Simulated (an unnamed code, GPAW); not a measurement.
## Cutoff, mesh and smearing for 2H-TiI2 monolayer

Aim: the settings at which the work function of 2H-TiI2 monolayer stops moving. Where a layer proves gapped, the work function hangs on where the smearing puts the Fermi level, and the band edges take its place.

Calculated with GPAW 26.7.0 and the unnamed code; unnamed-code plane waves; layer without images along its normal, relaxation of atoms and in-plane cell, in the first sound run; inputs show where later runs differ.

Most raw output is cut from this account.

### 1. Set-up

The cell holds 3 atoms: 2 I and 1 Ti. Cell: a = 3.865 Å, b = 3.865 Å, c = 17.798 Å, α = 90.0°, β = 90.0°, γ = 120.0°. Vacuum lies along c.

Coordinates:

```cif
data_structure
_symmetry_space_group_name_H-M 'P 1'
_symmetry_Int_Tables_number 1
_cell_length_a 3.8650
_cell_length_b 3.8650
_cell_length_c 17.7977
_cell_angle_alpha 90.000
_cell_angle_beta 90.000
_cell_angle_gamma 120.000
_cell_volume 230.24
loop_
_atom_site_label
_atom_site_type_symbol
_atom_site_fract_x
_atom_site_fract_y
_atom_site_fract_z
_atom_site_occupancy
I1 I 0.33333 0.66667 0.39331 1
Ti2 Ti 0.00000 0.00000 0.50000 1
I3 I 0.33333 0.66667 0.60669 1
```

### 2. Relaxation

The atoms are relaxed first, since the surface dipole, and with it the work function, follows the positions of the outer layers.

input.yaml

```yaml
crystal:
  lattice:
    - [3.86496, 0.0, 0.0]
    - [-1.93248, 3.3471535446, 0.0]
    - [0.0, 0.0, 17.7976807319]
  atoms:
    - { symbol: I, position: [0.3333333333, 0.6666666667, 0.3933096736] }
    - { symbol: Ti, position: [0.0, 0.0, 0.5] }
    - { symbol: I, position: [0.3333333333, 0.6666666667, 0.6066903264] }
  periodic: [true, true, false]
kpoints:
  mp_grid: { grid: [9, 9, 1] }
hamiltonian:
  xc: pbe
scf:
  occupations: { method: fermi_dirac, width: 0.05 }
relax:
  f_tol: 0.01
  max_steps: 90
  cell: {}
```

The run is started by

```sh
$ dft run input.yaml --threads 4 --pin off --max-ram 8192MiB --backend cpu --events-out ev --progress --plain --runs-dir out
```

Run time: 16 s. Hardware: 4 threads of Intel Xeon Platinum 8488C (Sapphire Rapids), shared host; peak memory 0.74 GiB; 56 s of CPU time.

Step by step:

```tsv
step	energy less that of the first step (eV)	largest force component (eV/Å)	volume (Å³)
1	0.0000	0.7583	406.15
2	-0.0427	0.8222	399.63
3	-0.1267	0.1059	390.94
4	-0.1317	0.0258	386.21
5	-0.1321	0.0017	384.39
6*	-0.1315	0.0018	384.39
```

Relaxation steps marked * repeat the geometry before them on a plane-wave basis chosen anew for their cell, so energy and pressure can jump there.

The run keeps the 12 symmetry operations that it works with, so distortions that break them were not tested.

```tsv
cell as run	before	after	change
a (Å)	3.865	3.760	-2.7 %
b (Å)	3.865	3.760	-2.7 %
```

The atoms that moved most (Å, along periodic axes as changes of fractional coordinates times the final cell, across vacuum about the mean position):

```tsv
atom	dx	dy	dz	length
I1	0.000	0.000	0.090	0.090
I3	0.000	0.000	-0.090	0.090
```

Final coordinates:

```cif
data_structure
_symmetry_space_group_name_H-M 'P 1'
_symmetry_Int_Tables_number 1
_cell_length_a 3.7600
_cell_length_b 3.7600
_cell_length_c 31.3954
_cell_angle_alpha 90.000
_cell_angle_beta 90.000
_cell_angle_gamma 120.000
_cell_volume 384.39
loop_
_atom_site_label
_atom_site_type_symbol
_atom_site_fract_x
_atom_site_fract_y
_atom_site_fract_z
_atom_site_occupancy
I1 I 0.33333 0.66667 0.22584 1
Ti2 Ti 0.00000 0.00000 0.28344 1
I3 I 0.33333 0.66667 0.34104 1
```

This step gave:

```yaml
free_energy: -17527.4888 eV
gap_by_band_count: 0.6837 eV
symmetry_operations: 12
```

The relaxation lowered the energy of the cell by 0.132 eV.

### 3. Plane waves, PBE

With the geometry fixed, the planar mean of the potential gives the vacuum level on each side.

This step: GPAW, PAW setups; slab in vacuum (GPAW 26.7.0).

The cell differs from the one that the last finished run ended in (c 31.395 → 17.617 Å).

run.py

```python
import json
import numpy as np
from ase import Atoms
from gpaw import GPAW, PW

slab = Atoms(
    ['I', 'Ti', 'I'],
    positions=[
        [0.00000, 2.17083, 7.00000],
        [0.00000, -0.00000, 8.80837],
        [0.00000, 2.17083, 10.61675]],
    cell=[[3.75999, 0.0, 0.0], [-1.88, 3.25625, 0.0], [0.0, 0.0, 17.6167]],
    pbc=[True, True, False])

slab.calc = GPAW(mode=PW(400), xc='PBE', kpts={'size': (9, 9, 1), 'gamma': True},
                 occupations={'name': 'fermi-dirac', 'width': 0.05}, nbands='140%',
                 convergence={'density': 1e-05}, maxiter=200,
                 poissonsolver={'dipolelayer': 'xy'},
                 symmetry={'tolerance': 1e-3}, txt='slab.txt')
result = {}
energy = slab.get_potential_energy()
fermi = slab.calc.get_fermi_level()
v = slab.calc.get_electrostatic_potential().mean((0, 1)) - fermi
n = slab.calc.get_pseudo_density().mean((0, 1))
L = slab.cell[2, 2]
z = np.arange(len(v)) * L / len(v)
low, high = slab.positions[:, 2].min(), slab.positions[:, 2].max()
below, above = np.interp([low - 4.8, high + 4.8], z, v)
slopes = [np.interp(x, z, np.gradient(v, z)) for x in (low - 4.8, high + 4.8)]
eps = np.array([[slab.calc.get_eigenvalues(k, s) for k in range(len(slab.calc.get_ibz_k_points()))]
                for s in range(slab.calc.get_number_of_spins())]) - fermi
top, bottom = eps[eps < 0].max(), eps[eps > 0].min()
dipole = slab.get_dipole_moment()[2]
print(f'energy {energy:.4f} eV, Fermi level {fermi:.4f} eV, dipole {dipole:.5f} e A')
print(f'potential 4.8 A off the faces, from the Fermi level: lower {below:.4f} eV, upper {above:.4f} eV')
print(f'slope of the potential there: lower {slopes[0]:.5f}, upper {slopes[1]:.5f} eV/A')
print(f'nearest levels on the mesh: {top:.4f} and {bottom:.4f} eV')
print('magnetic moment', round(slab.get_magnetic_moment(), 3))
result.update(energy=energy, fermi=fermi, dipole=dipole, below=below, above=above, slopes=slopes, edges=[top, bottom],
              z=z.tolist(), v=v.tolist(), n=n.tolist(), positions=slab.positions.tolist(),
              forces=slab.get_forces(apply_constraint=False).tolist(), moments=slab.get_magnetic_moments().tolist())
json.dump(result, open('result.json', 'w'))
```

The run is started by

```sh
$ OMP_NUM_THREADS=1 OPENBLAS_NUM_THREADS=1 python run.py
```

This step gave:

- dipole along the normal: 7.61e-4 e·Å
- levels nearest the Fermi level on the mesh: -0.2947, 0.3868 eV from the Fermi level
- upper work function: 3.368 eV
- lower work function: 3.377 eV
- upper ionisation energy: 3.663 eV

Electrostatic potential energy of an electron (without an applied field's), less the Fermi level, planar mean against z:

```tsv
z (Å)	electrostatic potential energy of an electron (without an applied field's), less the Fermi level, planar mean (eV)
0.0	3.37
0.5	3.38
1.0	3.38
1.5	3.38
2.0	3.38
2.5	3.38
3.0	3.38
3.5	3.37
4.0	3.37
4.5	3.33
5.0	3.20
5.5	2.60
6.0	0.0539
6.5	-9.05
7.0	-20.0
7.5	-10.0
8.0	-3.99
8.5	-9.12
9.0	-10.7
9.5	-4.40
10.0	-7.46
10.5	-19.3
11.0	-12.5
11.5	-1.26
12.0	2.28
12.5	3.12
13.0	3.31
13.5	3.35
14.0	3.36
14.5	3.37
15.0	3.37
15.5	3.37
16.0	3.37
16.5	3.37
17.0	3.37
17.5	3.37
```

Pseudo valence density, planar mean against z:

z (Å), pseudo valence density, planar mean (e/Å³) and a bar from the least value:
```
     0.00       0.00 
     0.42       0.00 
     0.84       0.00 
     1.47       0.00 
     1.89       0.00 
     2.31       0.00 
     2.73       0.00 
     3.36       0.00 
     3.78       0.00 
     4.19       0.00 
     4.61       0.00 
     5.24       0.02 #
     5.66       0.06 ##
     6.08       0.17 ######
     6.50       0.31 ###########
     7.13       0.19 #######
     7.55       0.36 #############
     7.97       0.28 ##########
     8.39       0.52 ##################
     9.02       0.85 ##############################
     9.44       0.33 ############
     9.86       0.31 ###########
    10.28       0.31 ###########
    10.91       0.26 #########
    11.32       0.26 #########
    11.74       0.10 ####
    12.16       0.03 #
    12.79       0.00 
    13.21       0.00 
    13.63       0.00 
    14.05       0.00 
    14.68       0.00 
    15.10       0.00 
    15.52       0.00 
    15.94       0.00 
    16.57       0.00 
    16.99       0.00 
    17.41       0.00
```

Force by atom:

```tsv
atom	x (eV/Å)	y (eV/Å)	z (eV/Å)	size
I1	0.0000	0.0000	-0.0708	0.0708
Ti2	0.0000	0.0000	0.0000	0.0000
I3	0.0000	0.0000	0.0708	0.0708
```

The layer is gapped, so the Fermi level lies somewhere inside the gap, set by smearing and numerics, and these work functions are no property of the material; the band edges below the vacuum level are. The potential is flat to 3.1e-4 eV/Å where it is read, so the vacuum is wide enough. The geometry is the other program's minimum; here the largest force on a free atom is 0.071 eV/Å.

### 4. Cutoff 200

The cutoff limits how sharply the smooth valence waves can vary, which tells mostly near the atoms.

Changes to run.py since step 3:

```diff
@@ -14,3 +14,3 @@
 
-slab.calc = GPAW(mode=PW(400), xc='PBE', kpts={'size': (9, 9, 1), 'gamma': True},
+slab.calc = GPAW(mode=PW(200), xc='PBE', kpts={'size': (9, 9, 1), 'gamma': True},
                  occupations={'name': 'fermi-dirac', 'width': 0.05}, nbands='140%',
```

The run finished. A setting was moved off its sound value on purpose, so it serves as a test and not as the result.

The fault put into the input: a cutoff under that of the base run: the energy of the cell lies 0.79 eV from the base value, and the gap on the mesh is 0.667 eV against 0.682 (ecut = 200).

Side by side:

```tsv
quantity	this run	sound run	difference
upper work function (eV)	3.3514	3.3678	-0.0165
lower work function (eV)	3.3605	3.3769	-0.0165
upper ionisation energy (eV)	3.6387	3.6625	-0.0238
```

### 5. Cutoff 300

Changes to run.py since step 4:

```diff
@@ -14,3 +14,3 @@
 
-slab.calc = GPAW(mode=PW(200), xc='PBE', kpts={'size': (9, 9, 1), 'gamma': True},
+slab.calc = GPAW(mode=PW(300), xc='PBE', kpts={'size': (9, 9, 1), 'gamma': True},
                  occupations={'name': 'fermi-dirac', 'width': 0.05}, nbands='140%',
```

The run finished. A setting was moved off its sound value on purpose, so it serves as a test and not as the result.

The fault put into the input: a cutoff under that of the base run: the energy of the cell lies 0.23 eV from the base value, and the gap on the mesh is 0.682 eV against 0.682 (ecut = 300).

The two runs compared:

```tsv
quantity	this run	sound run	difference
upper work function (eV)	3.3620	3.3678	-0.00586
lower work function (eV)	3.3711	3.3769	-0.00586
upper ionisation energy (eV)	3.6563	3.6625	-0.00621
```

### 6. Cutoff 700: ecut = 700

Changes to run.py since step 5:

```diff
@@ -14,3 +14,3 @@
 
-slab.calc = GPAW(mode=PW(300), xc='PBE', kpts={'size': (9, 9, 1), 'gamma': True},
+slab.calc = GPAW(mode=PW(700), xc='PBE', kpts={'size': (9, 9, 1), 'gamma': True},
                  occupations={'name': 'fermi-dirac', 'width': 0.05}, nbands='140%',
```

This step gave:

- levels nearest the Fermi level on the mesh: -0.2937, 0.3870 eV from the Fermi level
- upper work function: 3.369 eV
- lower work function: 3.378 eV

Table of electrostatic potential energy of an electron (without an applied field's), less the Fermi level, planar mean by z:

```tsv
z (Å)	electrostatic potential energy of an electron (without an applied field's), less the Fermi level, planar mean (eV)
0	3.37
1	3.38
2	3.38
3	3.38
4	3.37
5	3.20
6	0.0597
7	-20.1
8	-3.95
9	-10.7
10	-7.43
11	-12.5
12	2.29
13	3.31
14	3.37
15	3.37
16	3.37
17	3.37
```

The pseudo valence density, planar mean oscillates, so the rows of the table below give means over windows of 1 Å about each position, cut where the curve ends. Its maxima inside the range that stand out by 2 % of the span (Å: e/Å³): 6.5: 0.312, 7.5: 0.357, 8.8: 1.03, 10.1: 0.357, 11.1: 0.312. Its minima: 7.0: 0.154, 8.0: 0.277, 9.6: 0.277, 10.6: 0.154.

Pseudo valence density, planar mean against z; means over each step:

```tsv
z (Å)	pseudo valence density, planar mean (e/Å³)
3	3.8e-5
4	6.5e-4
5	0.0123
6	0.158
7	0.247
8	0.370
9	0.723
10	0.301
11	0.237
12	0.0693
13	0.00398
14	2.1e-4
15	1.3e-5
```

Force by atom:

```tsv
atom	x (eV/Å)	y (eV/Å)	z (eV/Å)	size
I1	0.0000	0.0000	-0.0646	0.0646
Ti2	0.0000	0.0000	0.0000	0.0000
I3	0.0000	0.0000	0.0646	0.0646
```

The highest filled level lies 0.294 eV under the Fermi level, so the ionisation energy from the upper face is 3.369 + 0.294 = 3.663 eV, against 3.663 eV in the base run.

### 7. K mesh 3×3

The mesh in the plane samples the bands: a metal's Fermi level needs it dense, and band edges must lie on it.

Changes to run.py since step 6:

```diff
@@ -14,3 +14,3 @@
 
-slab.calc = GPAW(mode=PW(700), xc='PBE', kpts={'size': (9, 9, 1), 'gamma': True},
+slab.calc = GPAW(mode=PW(400), xc='PBE', kpts={'size': (3, 3, 1), 'gamma': True},
                  occupations={'name': 'fermi-dirac', 'width': 0.05}, nbands='140%',
```

The run finished with changed settings (kpts = [3, 3]); it serves as a test.

Side by side:

```tsv
quantity	this run	sound run	difference
upper work function (eV)	3.3082	3.3678	-0.0596
lower work function (eV)	3.3173	3.3769	-0.0596
upper ionisation energy (eV)	3.6256	3.6625	-0.0369
```

The two runs differ clearly in the upper work function: 3.31 eV against 3.37 eV.

### 8. K mesh 5×5

Changes to run.py since step 7:

```diff
@@ -14,3 +14,3 @@
 
-slab.calc = GPAW(mode=PW(400), xc='PBE', kpts={'size': (3, 3, 1), 'gamma': True},
+slab.calc = GPAW(mode=PW(400), xc='PBE', kpts={'size': (5, 5, 1), 'gamma': True},
                  occupations={'name': 'fermi-dirac', 'width': 0.05}, nbands='140%',
```

The run finished with changed settings (kpts = [5, 5]); it serves as a test.

The two runs compared:

```tsv
quantity	this run	sound run	difference
upper work function (eV)	3.4278	3.3678	0.0600
lower work function (eV)	3.4370	3.3769	0.0600
upper ionisation energy (eV)	3.8897	3.6625	0.227
```

The two runs differ clearly in the upper ionisation energy: 3.89 eV against 3.66 eV.

### 9. K mesh 14×14: kpts = [14, 14]

Changes to run.py since step 8:

```diff
@@ -14,3 +14,3 @@
 
-slab.calc = GPAW(mode=PW(400), xc='PBE', kpts={'size': (5, 5, 1), 'gamma': True},
+slab.calc = GPAW(mode=PW(400), xc='PBE', kpts={'size': (14, 14, 1), 'gamma': True},
                  occupations={'name': 'fermi-dirac', 'width': 0.05}, nbands='140%',
```

Numbers from this step:

```
levels nearest the Fermi level on the mesh : -0.3259, 0.3964 eV from the Fermi level
upper work function                        : 3.380 eV
lower work function                        : 3.390 eV
upper ionisation energy                    : 3.706 eV
```

Table of electrostatic potential energy of an electron (without an applied field's), less the Fermi level, planar mean by z:

```tsv
z (Å)	electrostatic potential energy of an electron (without an applied field's), less the Fermi level, planar mean (eV)
0	3.39
1	3.39
2	3.39
3	3.39
4	3.38
5	3.21
6	0.0666
7	-20.0
8	-3.98
9	-10.7
10	-7.45
11	-12.5
12	2.29
13	3.32
14	3.38
15	3.38
16	3.38
17	3.38
```

The highest filled level lies 0.326 eV under the Fermi level, so the ionisation energy from the upper face is 3.380 + 0.326 = 3.706 eV, against 3.663 eV in the base run.

(Part 1 of 2 ends here.)

[Logs are printed without paths, hosts, clocks, repeated set-up lines and the standing remarks that a program may print on its own settings, such as how far it seeks lower states.]

[Hosts, paths, dates, database ids (printed as entryN), source tags and the programs' standing remarks are cut or masked in the printed files.]
